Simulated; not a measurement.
# Thickness series of a TiB2/Be2C/TiB2 junction, part 5 of 6

Wanted: T(E), the conductance and its decay constant for TiB2/Be2C/TiB2. Both electrodes are TiB2 AlB2(0001); the barrier is Be2C fluorite(111) (whole trilayers). In the first transport cell, after relaxation, the nearest pair of electrode and barrier is B–C at 1.99 Å, along the normal, at the lower face and B–C at 1.99 Å, along the normal, at the upper one. All share a net of side 3.03 Å, which strains the lower electrode by +0.0 % and the barrier by -1.0 %, against typed lattice constants near PBE's. The first steps treat the bulk electrodes alone.

PBE DFT, plane waves, PAW files (the session's first sound run).

So far, transmission at the Fermi level (a spin, zone mean): step 4 (T(E) of the junction) 0.0425; step 5 (conductance on a fine mesh, atomic planes in the barrier 6, gap between the …) 0.0520; step 6 (conductance, 55 atoms) 0.0266. Also channels of the lower lead: step 4 0.271; step 6 0.237.

### Step 7. Conductance, atomic planes in the barrier 12, gap between the electrodes 11.84 Å

Level of this step: PBE DFT, plane waves, PAW files; ballistic transmission by layer matching between semi-infinite leads.

System of this step: TiB2/Be2C/TiB2. The cell holds 58 atoms: 32 B, 14 Ti, 8 Be and 4 C. Its edges and angles: a = 3.030 Å, b = 3.030 Å, c = 70.941 Å, α = 90.0°, β = 90.0°, γ = 120.0°. Regions: left electrode, 23 atoms (16 B and 7 Ti); barrier, 12 atoms (8 Be and 4 C); right electrode, 23 atoms (16 B and 7 Ti). Vacuum lies along c.

Barrier layers are added or taken out in the middle, and the relaxed faces stay.

Input file input.yaml:

```yaml
crystal:
  lattice:
    - [3.03, 0.0, 0.0]
    - [-1.515, 2.6240569735, 0.0]
    - [0.0, 0.0, 70.9408039769]
  atoms:
    - { symbol: B, position: [0.33333333, 0.66666667, 0.0986738183] }
    - { symbol: B, position: [0.66666667, 0.33333333, 0.0986738183] }
    - { symbol: Ti, position: [0.0, 0.0, 0.1214076908] }
    - { symbol: B, position: [0.33333333, 0.66666667, 0.1441415634] }
    - { symbol: B, position: [0.66666667, 0.33333333, 0.1441415634] }
    - { symbol: Ti, position: [0.0, 0.0, 0.166875436] }
    - { symbol: B, position: [0.33333333, 0.66666667, 0.1896093085] }
    - { symbol: B, position: [0.66666667, 0.33333333, 0.1896093085] }
    - { symbol: Ti, position: [0.0, 0.0, 0.2123431811] }
    - { symbol: B, position: [0.33333333, 0.66666667, 0.2350770537] }
    - { symbol: B, position: [0.66666667, 0.33333333, 0.2350770537] }
    - { symbol: Ti, position: [0.0, 0.0, 0.2578109262] }
    - { symbol: B, position: [0.33333333, 0.66666667, 0.2805447988] }
    - { symbol: B, position: [0.66666667, 0.33333333, 0.2805447988] }
    - { symbol: Ti, position: [0.0, 0.0, 0.3032786714] }
    - { symbol: B, position: [0.33333333, 0.66666667, 0.3260125439] }
    - { symbol: B, position: [0.66666667, 0.33333333, 0.3260125439] }
    - { symbol: Ti, position: [0.0, 0.0, 0.3487464165] }
    - { symbol: B, position: [0.33333333, 0.66666667, 0.371480289] }
    - { symbol: B, position: [0.66666667, 0.33333333, 0.371480289] }
    - { symbol: Ti, position: [0.0, 0.0, 0.3942141616] }
    - { symbol: B, position: [0.33333333, 0.66666667, 0.4188905738] }
    - { symbol: B, position: [0.66666667, 0.33333333, 0.4142166058] }
    - { symbol: Be, position: [0.0, 0.0, 0.4367299464] }
    - { symbol: C, position: [0.33333333, 0.66666667, 0.4469819443] }
    - { symbol: Be, position: [0.66666667, 0.33333333, 0.4554721761] }
    - { symbol: Be, position: [0.33333333, 0.66666667, 0.4736705281] }
    - { symbol: C, position: [0.66666667, 0.33333333, 0.4822856767] }
    - { symbol: Be, position: [0.0, 0.0, 0.4909008245] }
    - { symbol: Be, position: [0.66666667, 0.33333333, 0.5090991764] }
    - { symbol: C, position: [0.0, 0.0, 0.517714325] }
    - { symbol: Be, position: [0.33333333, 0.66666667, 0.5263294728] }
    - { symbol: Be, position: [0.0, 0.0, 0.5445278247] }
    - { symbol: C, position: [0.33333333, 0.66666667, 0.5530180583] }
    - { symbol: Be, position: [0.66666667, 0.33333333, 0.5632700563] }
    - { symbol: B, position: [0.0, 0.0, 0.5857833961] }
    - { symbol: B, position: [0.33333333, 0.66666667, 0.5811094274] }
    - { symbol: Ti, position: [0.66666667, 0.33333333, 0.6057858384] }
    - { symbol: B, position: [0.0, 0.0, 0.628519711] }
    - { symbol: B, position: [0.33333333, 0.66666667, 0.628519711] }
    - { symbol: Ti, position: [0.66666667, 0.33333333, 0.6512535835] }
    - { symbol: B, position: [0.0, 0.0, 0.6739874561] }
    - { symbol: B, position: [0.33333333, 0.66666667, 0.6739874561] }
    - { symbol: Ti, position: [0.66666667, 0.33333333, 0.6967213286] }
    - { symbol: B, position: [0.0, 0.0, 0.7194552012] }
    - { symbol: B, position: [0.33333333, 0.66666667, 0.7194552012] }
    - { symbol: Ti, position: [0.66666667, 0.33333333, 0.7421890738] }
    - { symbol: B, position: [0.0, 0.0, 0.7649229463] }
    - { symbol: B, position: [0.33333333, 0.66666667, 0.7649229463] }
    - { symbol: Ti, position: [0.66666667, 0.33333333, 0.7876568189] }
    - { symbol: B, position: [0.0, 0.0, 0.8103906915] }
    - { symbol: B, position: [0.33333333, 0.66666667, 0.8103906915] }
    - { symbol: Ti, position: [0.66666667, 0.33333333, 0.833124564] }
    - { symbol: B, position: [0.0, 0.0, 0.8558584366] }
    - { symbol: B, position: [0.33333333, 0.66666667, 0.8558584366] }
    - { symbol: Ti, position: [0.66666667, 0.33333333, 0.8785923092] }
    - { symbol: B, position: [0.0, 0.0, 0.9013261817] }
    - { symbol: B, position: [0.33333333, 0.66666667, 0.9013261817] }
kpoints:
  mp_grid: { grid: [12, 12, 1] }
scf:
  occupations: { method: fermi_dirac, width: 0.1 }
  max_iter: 150
hamiltonian:
  xc: pbe
output:
  transmission:
    kmesh: [30, 30]
    e_range: [-0.26, 0.27]
    de: 0.0375
    leads: [[9, 12], [46, 49]]
```

Launch:

```sh
$ dft run input.yaml --threads 4 --pin off --max-ram 12288MiB --backend cpu --events-out ev --progress --plain --runs-dir out
```

Numbers of over 12 decimals in the logs are rounded to 6 here.

Output:

```text
[...]
Crystal: 58 atoms, lattice volume = 564.043 Å³
Basis set: ecut = 420 eV, 10869 PW (Γ)
Bands: 206, of which v1, the nominal top of the filled ones, is band 148 counted from 1 (147 counted from 0)
Symmetry: 12 space group operations
[...]
k-points: 19 of 144
[...]
channels       : 2.366667e-1 a spin
[...]
slowest decay  : 0.0112 /Å at (0.3333, 0.1667)
[...]
filled         : 83.4 meV under the level at which it is neutral
    channels       : 2.366667e-1 a spin
[...]
slowest decay  : 0.0112 /Å at (0.3333, 0.1667)
  junction   : crystal 0 to crystal 1, 19.79 to 51.15 Å
    transmission   : 1.416809e-2 a spin
[...]
resistance     : 6.3187e-2 Ω µm² beyond half of each lead's own
[key lines of the parts left out:]
SCF converged after 10 iterations
Free energy (F): -41771.515893 eV
Fermi energy:    10.444630 eV
```

Elapsed: 1.8 min, on 4 threads of Arm Neoverse V2, shared host; peak memory 3.9 GiB; 7 min of CPU time.

One spin. The transmission, zone mean by energy, zero at the Fermi level:

```csv
energy (eV),"transmission, zone mean"
-0.260,0.0195
-0.223,0.0179
-0.185,0.0180
-0.147,0.0186
-0.110,0.0214
-0.072,0.0168
-0.035,0.0155
0.003,0.0142
0.040,0.0133
0.077,0.0140
0.115,0.0183
0.152,0.0142
0.190,0.0103
0.228,0.0102
0.265,0.00885
```

G = 1.5e13 S/m² (1/G = 0.0679 Ω µm²), 0.54 times the step before of this kind. The largest error estimate is 38 %, from the leads' potential steps. In the worse lead the potential repeats within 42 meV, which the program flags as too much for a lead, so G carries that doubt.

### Step 8. Conductance on a fine mesh, atomic planes in the barrier 15, gap between the electrodes 14.35 Å

System of this step: TiB2/Be2C/TiB2. The cell holds 61 atoms: 32 B, 14 Ti, 10 Be and 5 C. Cell: a = 3.030 Å, b = 3.030 Å, c = 73.454 Å, α = 90.0°, β = 90.0°, γ = 120.0°. Regions: left electrode, 23 atoms (16 B and 7 Ti); barrier, 15 atoms (10 Be and 5 C); right electrode, 23 atoms (16 B and 7 Ti). Vacuum lies along c.

Barrier layers are added or taken out in the middle, and the relaxed faces stay.

Input file input.yaml:

```yaml
crystal:
  lattice:
    - [3.03, 0.0, 0.0]
    - [-1.515, 2.6240569735, 0.0]
    - [0.0, 0.0, 73.4541407693]
  atoms:
    - { symbol: B, position: [0.33333333, 0.66666667, 0.0952975547] }
    - { symbol: B, position: [0.66666667, 0.33333333, 0.0952975547] }
    - { symbol: Ti, position: [0.0, 0.0, 0.1172535559] }
    - { symbol: B, position: [0.33333333, 0.66666667, 0.139209557] }
    - { symbol: B, position: [0.66666667, 0.33333333, 0.139209557] }
    - { symbol: Ti, position: [0.0, 0.0, 0.1611655581] }
    - { symbol: B, position: [0.33333333, 0.66666667, 0.1831215592] }
    - { symbol: B, position: [0.66666667, 0.33333333, 0.1831215592] }
    - { symbol: Ti, position: [0.0, 0.0, 0.2050775603] }
    - { symbol: B, position: [0.33333333, 0.66666667, 0.2270335615] }
    - { symbol: B, position: [0.66666667, 0.33333333, 0.2270335615] }
    - { symbol: Ti, position: [0.0, 0.0, 0.2489895626] }
    - { symbol: B, position: [0.33333333, 0.66666667, 0.2709455637] }
    - { symbol: B, position: [0.66666667, 0.33333333, 0.2709455637] }
    - { symbol: Ti, position: [0.0, 0.0, 0.2929015648] }
    - { symbol: B, position: [0.33333333, 0.66666667, 0.314857566] }
    - { symbol: B, position: [0.66666667, 0.33333333, 0.314857566] }
    - { symbol: Ti, position: [0.0, 0.0, 0.3368135671] }
    - { symbol: B, position: [0.33333333, 0.66666667, 0.3587695682] }
    - { symbol: B, position: [0.66666667, 0.33333333, 0.3587695682] }
    - { symbol: Ti, position: [0.0, 0.0, 0.3807255693] }
    - { symbol: B, position: [0.33333333, 0.66666667, 0.4045576433] }
    - { symbol: B, position: [0.66666667, 0.33333333, 0.4000436017] }
    - { symbol: Be, position: [0.0, 0.0, 0.4217866167] }
    - { symbol: C, position: [0.33333333, 0.66666667, 0.4316878281] }
    - { symbol: Be, position: [0.66666667, 0.33333333, 0.4398875547] }
    - { symbol: Be, position: [0.33333333, 0.66666667, 0.4574632245] }
    - { symbol: C, position: [0.66666667, 0.33333333, 0.4657835936] }
    - { symbol: Be, position: [0.0, 0.0, 0.474103962] }
    - { symbol: Be, position: [0.66666667, 0.33333333, 0.4916796317] }
    - { symbol: C, position: [0.0, 0.0, 0.5000000008] }
    - { symbol: Be, position: [0.33333333, 0.66666667, 0.5083203692] }
    - { symbol: Be, position: [0.0, 0.0, 0.5258960389] }
    - { symbol: C, position: [0.33333333, 0.66666667, 0.534216408] }
    - { symbol: Be, position: [0.66666667, 0.33333333, 0.5425367764] }
    - { symbol: Be, position: [0.33333333, 0.66666667, 0.5601124461] }
    - { symbol: C, position: [0.66666667, 0.33333333, 0.5683121744] }
    - { symbol: Be, position: [0.0, 0.0, 0.5782133859] }
    - { symbol: B, position: [0.33333333, 0.66666667, 0.5999564001] }
    - { symbol: B, position: [0.66666667, 0.33333333, 0.5954423578] }
    - { symbol: Ti, position: [0.0, 0.0, 0.6192744307] }
    - { symbol: B, position: [0.33333333, 0.66666667, 0.6412304318] }
    - { symbol: B, position: [0.66666667, 0.33333333, 0.6412304318] }
    - { symbol: Ti, position: [0.0, 0.0, 0.6631864329] }
    - { symbol: B, position: [0.33333333, 0.66666667, 0.685142434] }
    - { symbol: B, position: [0.66666667, 0.33333333, 0.685142434] }
    - { symbol: Ti, position: [0.0, 0.0, 0.7070984352] }
    - { symbol: B, position: [0.33333333, 0.66666667, 0.7290544363] }
    - { symbol: B, position: [0.66666667, 0.33333333, 0.7290544363] }
    - { symbol: Ti, position: [0.0, 0.0, 0.7510104374] }
    - { symbol: B, position: [0.33333333, 0.66666667, 0.7729664385] }
    - { symbol: B, position: [0.66666667, 0.33333333, 0.7729664385] }
    - { symbol: Ti, position: [0.0, 0.0, 0.7949224397] }
    - { symbol: B, position: [0.33333333, 0.66666667, 0.8168784408] }
    - { symbol: B, position: [0.66666667, 0.33333333, 0.8168784408] }
    - { symbol: Ti, position: [0.0, 0.0, 0.8388344419] }
    - { symbol: B, position: [0.33333333, 0.66666667, 0.860790443] }
    - { symbol: B, position: [0.66666667, 0.33333333, 0.860790443] }
    - { symbol: Ti, position: [0.0, 0.0, 0.8827464441] }
    - { symbol: B, position: [0.33333333, 0.66666667, 0.9047024453] }
    - { symbol: B, position: [0.66666667, 0.33333333, 0.9047024453] }
kpoints:
  mp_grid: { grid: [12, 12, 1] }
scf:
  occupations: { method: fermi_dirac, width: 0.1 }
  max_iter: 150
hamiltonian:
  xc: pbe
output:
  transmission:
    kmesh: [30, 30]
    e_range: [-0.26, 0.27]
    de: 0.0375
    leads: [[9, 12], [49, 52]]
```

Output:

```text
[...]
Crystal: 61 atoms, lattice volume = 584.026 Å³
Basis set: ecut = 420 eV, 11261 PW (Γ)
Bands: 213, of which v1, the nominal top of the filled ones, is band 152 counted from 1 (151 counted from 0)
Symmetry: 12 space group operations
[...]
k-points: 19 of 144
[...]
channels       : 2.366667e-1 a spin
[...]
slowest decay  : 0.0112 /Å at (0.3333, 0.1667)
[...]
filled         : 83.4 meV under the level at which it is neutral
    channels       : 2.366667e-1 a spin
[...]
slowest decay  : 0.0112 /Å at (0.3333, 0.1667)
  junction   : crystal 0 to crystal 1, 19.79 to 53.66 Å
    transmission   : 7.201925e-3 a spin
[...]
resistance     : 1.2720e-1 Ω µm² beyond half of each lead's own
[key lines of the parts left out:]
SCF converged after 10 iterations
Free energy (F): -42208.680508 eV
Fermi energy:    10.439497 eV
```

It took 2 min on 4 threads; peak memory 4.2 GiB.

One spin. Transmission, zone mean against energy, zero at the Fermi level:

| energy (eV) | transmission, zone mean |
| --- | --- |
| -0.260 | 0.0107 |
| -0.223 | 0.00971 |
| -0.185 | 0.00961 |
| -0.147 | 0.00968 |
| -0.110 | 0.0111 |
| -0.072 | 0.00855 |
| -0.035 | 0.00800 |
| 0.003 | 0.00720 |
| 0.040 | 0.00663 |
| 0.077 | 0.00695 |
| 0.115 | 0.00848 |
| 0.152 | 0.00818 |
| 0.190 | 0.00510 |
| 0.228 | 0.00527 |
| 0.265 | 0.00389 |

G = 7.6e12 S/m² (1/G = 0.132 Ω µm²), 0.51 times the step before of this kind. The largest error estimate is 31 %, from the leads' potential steps. In the worse lead the potential repeats within 42 meV, which the program flags as too much for a lead, so G carries that doubt.

### Step 9. Conductance on a fine mesh, atomic planes in the barrier 18, gap between the electrodes 16.87 Å

System of this step: TiB2/Be2C/TiB2. The cell holds 64 atoms: 32 B, 14 Ti, 12 Be and 6 C. Its edges and angles: a = 3.030 Å, b = 3.030 Å, c = 75.967 Å, α = 90.0°, β = 90.0°, γ = 120.0°. Regions: left electrode, 23 atoms (16 B and 7 Ti); barrier, 18 atoms (12 Be and 6 C); right electrode, 23 atoms (16 B and 7 Ti). Vacuum lies along c.

Barrier layers are added or taken out in the middle, and the relaxed faces stay.

Input file input.yaml:

```yaml
crystal:
  lattice:
    - [3.03, 0.0, 0.0]
    - [-1.515, 2.6240569735, 0.0]
    - [0.0, 0.0, 75.9674775617]
  atoms:
    - { symbol: B, position: [0.33333333, 0.66666667, 0.0921446943] }
    - { symbol: B, position: [0.66666667, 0.33333333, 0.0921446943] }
    - { symbol: Ti, position: [0.0, 0.0, 0.1133742948] }
    - { symbol: B, position: [0.33333333, 0.66666667, 0.1346038953] }
    - { symbol: B, position: [0.66666667, 0.33333333, 0.1346038953] }
    - { symbol: Ti, position: [0.0, 0.0, 0.1558334957] }
    - { symbol: B, position: [0.33333333, 0.66666667, 0.1770630962] }
    - { symbol: B, position: [0.66666667, 0.33333333, 0.1770630962] }
    - { symbol: Ti, position: [0.0, 0.0, 0.1982926967] }
    - { symbol: B, position: [0.33333333, 0.66666667, 0.2195222972] }
    - { symbol: B, position: [0.66666667, 0.33333333, 0.2195222972] }
    - { symbol: Ti, position: [0.0, 0.0, 0.2407518976] }
    - { symbol: B, position: [0.33333333, 0.66666667, 0.2619814981] }
    - { symbol: B, position: [0.66666667, 0.33333333, 0.2619814981] }
    - { symbol: Ti, position: [0.0, 0.0, 0.2832110986] }
    - { symbol: B, position: [0.33333333, 0.66666667, 0.304440699] }
    - { symbol: B, position: [0.66666667, 0.33333333, 0.304440699] }
    - { symbol: Ti, position: [0.0, 0.0, 0.3256702995] }
    - { symbol: B, position: [0.33333333, 0.66666667, 0.3468999] }
    - { symbol: B, position: [0.66666667, 0.33333333, 0.3468999] }
    - { symbol: Ti, position: [0.0, 0.0, 0.3681295004] }
    - { symbol: B, position: [0.33333333, 0.66666667, 0.3911731051] }
    - { symbol: B, position: [0.66666667, 0.33333333, 0.3868084077] }
    - { symbol: Be, position: [0.0, 0.0, 0.4078320686] }
    - { symbol: C, position: [0.33333333, 0.66666667, 0.4174057045] }
    - { symbol: Be, position: [0.66666667, 0.33333333, 0.4253341483] }
    - { symbol: Be, position: [0.33333333, 0.66666667, 0.4423283379] }
    - { symbol: C, position: [0.66666667, 0.33333333, 0.4503734328] }
    - { symbol: Be, position: [0.0, 0.0, 0.458418527] }
    - { symbol: Be, position: [0.66666667, 0.33333333, 0.4754127166] }
    - { symbol: C, position: [0.0, 0.0, 0.4834578115] }
    - { symbol: Be, position: [0.33333333, 0.66666667, 0.4915029057] }
    - { symbol: Be, position: [0.0, 0.0, 0.5084970952] }
    - { symbol: C, position: [0.33333333, 0.66666667, 0.5165421901] }
    - { symbol: Be, position: [0.66666667, 0.33333333, 0.5245872843] }
    - { symbol: Be, position: [0.33333333, 0.66666667, 0.5415814739] }
    - { symbol: C, position: [0.66666667, 0.33333333, 0.5496265687] }
    - { symbol: Be, position: [0.0, 0.0, 0.5576716629] }
    - { symbol: Be, position: [0.66666667, 0.33333333, 0.5746658525] }
    - { symbol: C, position: [0.0, 0.0, 0.5825942979] }
    - { symbol: Be, position: [0.33333333, 0.66666667, 0.5921679339] }
    - { symbol: B, position: [0.66666667, 0.33333333, 0.613191594] }
    - { symbol: B, position: [0.0, 0.0, 0.608826896] }
    - { symbol: Ti, position: [0.33333333, 0.66666667, 0.6318704996] }
    - { symbol: B, position: [0.66666667, 0.33333333, 0.6531001] }
    - { symbol: B, position: [0.0, 0.0, 0.6531001] }
    - { symbol: Ti, position: [0.33333333, 0.66666667, 0.6743297005] }
    - { symbol: B, position: [0.66666667, 0.33333333, 0.695559301] }
    - { symbol: B, position: [0.0, 0.0, 0.695559301] }
    - { symbol: Ti, position: [0.33333333, 0.66666667, 0.7167889014] }
    - { symbol: B, position: [0.66666667, 0.33333333, 0.7380185019] }
    - { symbol: B, position: [0.0, 0.0, 0.7380185019] }
    - { symbol: Ti, position: [0.33333333, 0.66666667, 0.7592481024] }
    - { symbol: B, position: [0.66666667, 0.33333333, 0.7804777028] }
    - { symbol: B, position: [0.0, 0.0, 0.7804777028] }
    - { symbol: Ti, position: [0.33333333, 0.66666667, 0.8017073033] }
    - { symbol: B, position: [0.66666667, 0.33333333, 0.8229369038] }
    - { symbol: B, position: [0.0, 0.0, 0.8229369038] }
    - { symbol: Ti, position: [0.33333333, 0.66666667, 0.8441665043] }
    - { symbol: B, position: [0.66666667, 0.33333333, 0.8653961047] }
    - { symbol: B, position: [0.0, 0.0, 0.8653961047] }
    - { symbol: Ti, position: [0.33333333, 0.66666667, 0.8866257052] }
    - { symbol: B, position: [0.66666667, 0.33333333, 0.9078553057] }
    - { symbol: B, position: [0.0, 0.0, 0.9078553057] }
kpoints:
  mp_grid: { grid: [12, 12, 1] }
scf:
  occupations: { method: fermi_dirac, width: 0.1 }
  max_iter: 150
hamiltonian:
  xc: pbe
output:
  transmission:
    kmesh: [30, 30]
    e_range: [-0.26, 0.27]
    de: 0.0375
    leads: [[9, 12], [52, 55]]
```

Output:

```text
[...]
Crystal: 64 atoms, lattice volume = 604.009 Å³
Basis set: ecut = 420 eV, 11653 PW (Γ)
Bands: 220, of which v1, the nominal top of the filled ones, is band 156 counted from 1 (155 counted from 0)
Symmetry: 12 space group operations
[...]
k-points: 19 of 144
[...]
channels       : 2.366667e-1 a spin
[...]
slowest decay  : 0.0112 /Å at (0.3333, 0.1667)
[...]
filled         : 83.4 meV under the level at which it is neutral
    channels       : 2.366667e-1 a spin
[...]
slowest decay  : 0.0112 /Å at (0.3333, 0.1667)
  junction   : crystal 0 to crystal 1, 19.79 to 56.17 Å
    transmission   : 3.631101e-3 a spin
[...]
resistance     : 2.5432e-1 Ω µm² beyond half of each lead's own
[key lines of the parts left out:]
SCF converged after 10 iterations
Free energy (F): -42645.842189 eV
Fermi energy:    10.435752 eV
```

Run time: 2.2 min. Hardware: 4 threads; peak memory 4.4 GiB; 8.4 min of CPU time.

One spin. Transmission, zone mean against energy, zero at the Fermi level:

```
energy (eV)  transmission, zone mean
     -0.260                  0.00590
     -0.223                  0.00529
     -0.185                  0.00514
     -0.147                  0.00507
     -0.110                  0.00564
     -0.072                  0.00436
     -0.035                  0.00410
      0.003                  0.00363
      0.040                  0.00332
      0.077                  0.00343
      0.115                  0.00410
      0.152                  0.00433
      0.190                  0.00250
      0.228                  0.00266
      0.265                  0.00177
```

G = 3.9e12 S/m² (1/G = 0.259 Ω µm²), 0.51 times the step before of this kind. The largest error estimate is 29 %, from the leads' potential steps. In the worse lead the potential repeats within 42 meV, which the program flags as too much for a lead, so G carries that doubt.

### Step 10. Comparing the runs

Times are for 4 threads of Arm Neoverse V2, shared host. The runs compared:

```csv
no.,gap between the electrodes (Å),junction conductance (S/m²),resistance-area product beyond the leads (Ω um²),time,memory (GiB)
1,6.81,5.41e13,0.01385,94 s,3.5
2,9.33,2.74e13,0.03181,1.7 min,3.7
3,11.84,1.47e13,0.06319,1.8 min,3.9
4,14.35,7.58e12,0.1272,2 min,4.2
5,16.87,3.86e12,0.2543,2.2 min,4.4
```

The runs together. The transmission, zone mean by energy, zero at the Fermi level:

| energy (eV) | 6.81 | 9.33 | 11.84 | 14.35 | 16.87 |
| --- | --- | --- | --- | --- | --- |
| -0.260 | 0.0656 | 0.0359 | 0.0195 | 0.0107 | 0.00590 |
| -0.223 | 0.0602 | 0.0332 | 0.0179 | 0.00971 | 0.00529 |
| -0.185 | 0.0607 | 0.0336 | 0.0180 | 0.00961 | 0.00514 |
| -0.147 | 0.0687 | 0.0351 | 0.0186 | 0.00968 | 0.00507 |
| -0.110 | 0.0708 | 0.0394 | 0.0214 | 0.0111 | 0.00564 |
| -0.072 | 0.0595 | 0.0315 | 0.0168 | 0.00855 | 0.00436 |
| -0.035 | 0.0547 | 0.0286 | 0.0155 | 0.00800 | 0.00410 |
| 0.003 | 0.0520 | 0.0266 | 0.0142 | 0.00720 | 0.00363 |
| 0.040 | 0.0559 | 0.0257 | 0.0133 | 0.00663 | 0.00332 |
| 0.077 | 0.0598 | 0.0273 | 0.0140 | 0.00695 | 0.00343 |
| 0.115 | 0.0537 | 0.0356 | 0.0183 | 0.00848 | 0.00410 |
| 0.152 | 0.0535 | 0.0237 | 0.0142 | 0.00818 | 0.00433 |
| 0.190 | 0.0495 | 0.0200 | 0.0103 | 0.00510 | 0.00250 |
| 0.228 | 0.0509 | 0.0194 | 0.0102 | 0.00527 | 0.00266 |
| 0.265 | 0.0540 | 0.0197 | 0.00885 | 0.00389 | 0.00177 |

(Part 5 of 6 ends here.)

[Logs are printed without paths, hosts, clocks, repeated set-up lines and the standing remarks that a program may print on its own settings, such as how far it seeks lower states.]

[Hosts, paths, dates, database ids (printed as entryN), source tags and the programs' standing remarks are cut or masked in the printed files.]
